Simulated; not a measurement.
# Simulated STM of W2CCl2 MXene, 2 layers, AB, part 4 of 4

Wanted: filled- and empty-state images of W2CCl2 MXene, 2 layers, AB.

Plane-wave DFT, LDA, built-in PAW (the session's first sound run).

So far, work function, upper face (eV): step 3 (images and spectra, LDA) 4.37; step 4 (another functional: hamiltonian.xc = "r2scan") 4.14; step 5 (another functional: hamiltonian.xc = "rpbe") 3.95.

### 7. Varying the input: hamiltonian.dispersion = "d3bj"

This step: plane-wave DFT, LDA, built-in PAW; Tersoff-Hamann images, but for the change named below.

Another changed input: it repeats the earlier run that gave the images with hamiltonian.dispersion to d3bj; its output block differs too.

input.yaml

```yaml
crystal:
  lattice:
    - [2.9957264987, 0.0, 0.0]
    - [-1.4978632493, 2.5943752506, 0.0]
    - [0.0, 0.0, 32.9039687517]
  atoms:
    - { symbol: Cl, position: [0.3333333333, 0.6666666667, 0.2583275004] }
    - { symbol: W, position: [0.6666666667, 0.3333333333, 0.3154396331] }
    - { symbol: C, position: [0.0, 0.0, 0.3533182248] }
    - { symbol: W, position: [0.3333333333, 0.6666666667, 0.3911944395] }
    - { symbol: Cl, position: [0.6666666667, 0.3333333333, 0.4483191767] }
    - { symbol: Cl, position: [0.6666666667, 0.3333333333, 0.5516808233] }
    - { symbol: W, position: [0.0, 0.0, 0.6088055605] }
    - { symbol: C, position: [0.3333333333, 0.6666666667, 0.6466817752] }
    - { symbol: W, position: [0.6666666667, 0.3333333333, 0.6845603669] }
    - { symbol: Cl, position: [0.0, 0.0, 0.7416724996] }
kpoints:
  mp_grid: { grid: [24, 24, 1] }
hamiltonian:
  xc: lda
  dispersion: d3bj
scf:
  occupations: { method: fermi_dirac, width: 0.05 }
  convergence: { dr2_threshold: 1.0e-09 }
  n_extra_bands: 18
efield:
  axis: 3
  dipole_correction: true
  ramp_position: 0.97
  ramp_width: 0.06
output:
  band_densities: [{ e_range: [-2.0, 0] }, { e_range: [0, 2.0] }]
  write_potential: true
  write_density: true
  volumetric_format: npy
```

Command:

```
> dft run input.yaml --threads 4 --pin off --max-ram 6144MiB --backend cpu --events-out ev --progress --plain --runs-dir out
```

Numbers of over 12 decimals in the logs are rounded to 6 here.

Log:

```text
Warning: the engine holds no damping parameters fitted to this dispersion correction and functional, so the run takes those fitted to pbe (hamiltonian.dispersion, under Limitations)
[...]
Crystal: 10 atoms, lattice volume = 255.731 Å³
Basis set: ecut = 420 eV, 4849 PW (Γ)
Bands: 64, of which v1, the nominal top of the filled ones, is band 46 counted from 1 (45 counted from 0)
Symmetry: 6 space group operations
k-points: 61 of 576 (time reversal used)
[...]
SCF iter   1: F=—  HF=-45186.419541 eV  |F-HF|=—  |Δ(HF+E_count)|=         —  Δρ=1.20e-2  dr2=1.38e0  ethr=1.77e-3  p=0.000 e·Å  D=2.03e-13 V/Å  ΔV_dip=-0.00 eV  dr2_dipole=7.20e-7  V_vac-E_F(+/−)=5.26/5.26 eV  ⟨swp⟩=7.9  Hψ=19652  notcnv=0  defer=101
[...]
SCF iter   9: F=-45186.240715 eV  HF=-45186.240715 eV  |F-HF|=2.98e-10  |Δ(HF+E_count)|=  4.22e-10  Δρ=3.93e-7  dr2=4.13e-10  ethr=1.09e-12  p=0.000 e·Å  D=1.08e-9 V/Å  ΔV_dip=-0.00 eV  dr2_dipole=2.08e-13  V_vac-E_F(+/−)=4.37/4.37 eV  ⟨swp⟩=13.1  Hψ=19502  notcnv=0
SCF 1 converged in 9 iterations: F = -45186.240715 eV  dr2 = 4.13e-10
[...]
SCF converged after 9 iterations
Free energy (F): -45186.240715 eV
[...]
Internal energy: -45186.203376 eV  (E = F + TS)
E sigma→0 (E₀):  -45186.222045 eV
Entropy (-TS):   -0.037339 eV (-3.734 meV/atom)
Fermi energy:    6.752283 eV
Dipole field:    D = 0.000001 V/Å  (p = 0.000001 e·Å, saw-weighted, corrected)
Work function:   Φ+ = 4.3731 eV   Φ− = 4.3732 eV
[...]
--- Band table (eV; the first three rows and the last of 61) ---
  k-point 0: bands = [... 42 lower, 4.9771, 4.9771, 4.9814, 4.9814, 7.0299, 7.0299, 7.0454, 7.0454, ... 14 higher]
  k-point 1: bands = [... 42 lower, 4.9698, 4.9773, 5.0535, 5.0600, 6.9165, 6.9456, 7.0088, 7.0229, ... 14 higher]
  k-point 2: bands = [... 42 lower, 4.8817, 4.9013, 5.2149, 5.2230, 6.7029, 6.7666, 7.0044, 7.0202, ... 14 higher]
  k-point 60: bands = [... 42 lower, 6.2353, 6.3587, 6.3587, 6.4697, 6.4697, 6.4737, 8.0113, 8.0201, ... 14 higher]
--- Band densities, each state counted as filled ---
  window                                       electrons  max residual (eV)  cut levels
  e_range: [-2, 0]                              7.611111             3.8e-6           0
  e_range: [0, 2]                              13.364583             4.6e-4           0
```

It took 33 s on 4 threads of Arm Neoverse V2, shared host; peak memory 1.4 GiB.

Numbers from this step:

```yaml
energy_at_zero_smearing: -45186.2220 eV
work_function_upper_face: 4.373 eV
dipole_along_the_normal: 7.68e-7 e·Å
decay_constant_at_minus_2_v: 1.275 Å⁻¹
decay_constant_at_plus_2_v: 1.167 Å⁻¹
```

Tip height over the top atom over a1 and a2. Constant current at the density 7.996e-05 e/Å^3, sample bias -2 V.

Ten even steps from '_' (2.966 Å) to '@' (3.037 Å):
```
@@@@@@%%%%##**++==------------==++**##%%%%@@@@@@
@@@@%%%%##**++++==----------==++++**##%%%%@@@@@@
@@%%%%##****++====--------====++****##%%%%@@@@@@
%%%%##****++====----------====++****##%%%%%%%%%%
####****++====------------====++****######%%%%##
****++++====--------------====++++******######**
++++++====----------------====++++++++********++
========------------------==========++++++++++==
--------------------------------================
------------------------------------------------
::------------------------::::::::::::::::::::::
::----------------------::::::..............::::
::----============----::::......________......::
----==============----::::....__________....::::
--==++++++++++++==----::....____________....::--
==++++******++++====--::..______________..::--==
++************++====--::..____________..::--====
**##########**++++==--::..__________..::--==++++
##%%%%%%%%##****++==--::..________..::--==++****
%%%%%%%%%%####**++==--::..........::--==++**####
@@@@@@@@%%%%##**++==--::........::--==++**##%%%%
@@@@@@@@%%%%##**++==--::::..::::--==++**##%%%%@@
@@@@@@@@%%##**++====--::::::::--====++**##%%@@@@
@@@@@@@@%%##**++==----::::::----==++**##%%@@@@@@
```
Columns: a1 from 0 to 0.958; rows upwards: a2 from 0 to 0.958.

Tip height over the top atom over a1 and a2. Constant current at the density 1.609e-04 e/Å^3, sample bias +2 V.

Ten even steps from '0' (2.942 Å) to '9' (3.033 Å):
```
999987665444444566789999
999876654333334566789999
998765443222234456789999
887654322111223456788999
876543211001123456788998
766432110001123466788888
765421100001124567788887
654321000001234567788877
543210000001234567788776
543210000012345667777766
543211111123455677777765
443221112234456777777765
543322223345566777777665
544433344455667777777665
555444455566777777777766
666555666667777777777766
766666677777777777777777
777777777777777777777777
888888888877777777778888
899988888877777777788888
999999888777766777788899
999999887766666667788999
999998877665555667788999
999988776555455567788999
```
Columns: a1 from 0 to 0.958; rows upwards: a2 from 0 to 0.958.

```tsv
quantity	this run	earlier run	difference
work function, upper face (eV)	4.373	4.373	-4.2e-10
decay constant at -2 V (Å⁻¹)	1.275	1.275	2.6e-8
corrugation at -2 V, setpoint from 3 Å (Å)	0.07119	0.07119	3.2e-10
decay constant at +2 V (Å⁻¹)	1.167	1.167	4.9e-5
corrugation at +2 V, setpoint from 3 Å (Å)	0.09131	0.09131	-4.4e-6
```

Nothing in the table moves by 0.01 in its unit.

### 8. Results

- work function: 4.37 eV
- filled states, sample bias -1.2 V, setpoint the mean density at 3 Å: corrugation 0.065 Å, highest over Cl
- filled states, sample bias -1.2 V, setpoint the mean density at 5 Å: corrugation 0.0041 Å, too flat to name a site
- filled states, sample bias -2 V, setpoint the mean density at 3 Å: corrugation 0.071 Å, highest over Cl
- filled states, sample bias -2 V, setpoint the mean density at 5 Å: corrugation 0.0049 Å, too flat to name a site
- filled states, sample bias -2.8 V, setpoint the mean density at 3 Å: corrugation 0.078 Å, highest over Cl
- filled states, sample bias -2.8 V, setpoint the mean density at 5 Å: corrugation 0.0056 Å, too flat to name a site
- empty states, sample bias +1.2 V, setpoint the mean density at 3 Å: corrugation 0.096 Å, highest over Cl
- empty states, sample bias +1.2 V, setpoint the mean density at 5 Å: corrugation 0.031 Å, highest over W
- empty states, sample bias +2 V, setpoint the mean density at 3 Å: corrugation 0.091 Å, highest over Cl
- empty states, sample bias +2 V, setpoint the mean density at 5 Å: corrugation 0.023 Å, highest over W
- empty states, sample bias +2.8 V, setpoint the mean density at 3 Å: corrugation 0.100 Å, highest over Cl
- empty states, sample bias +2.8 V, setpoint the mean density at 5 Å: corrugation 0.017 Å, highest over W

The bright spots lie over Cl in the filled states and over Cl or, by bias and height, over W in the empty states, with corrugations from 0.0041 to 0.100 Å. Between 3 and 5 Å the density falls as exp(−2κz) with κ from 1.03 to 1.29 Å⁻¹, so the current drops by a factor of 7.9 to 13 per ångström. The Tersoff-Hamann model takes an s-wave tip and leaves out forces between tip and sample. The main runs have no spin polarisation; a magnetic state could lie lower and would change these results. Spin-orbit coupling is left out, which matters for the bands of elements this heavy. The MXene's terminations sit over the metal atoms of its far layer; the site over carbon or nitrogen, which some compounds prefer, was not run.

[Logs are printed without paths, hosts, clocks, repeated set-up lines and the standing remarks that a program may print on its own settings, such as how far it seeks lower states.]

[Hosts, paths, dates, database ids (printed as entryN), source tags and the programs' standing remarks are cut or masked in the printed files.]
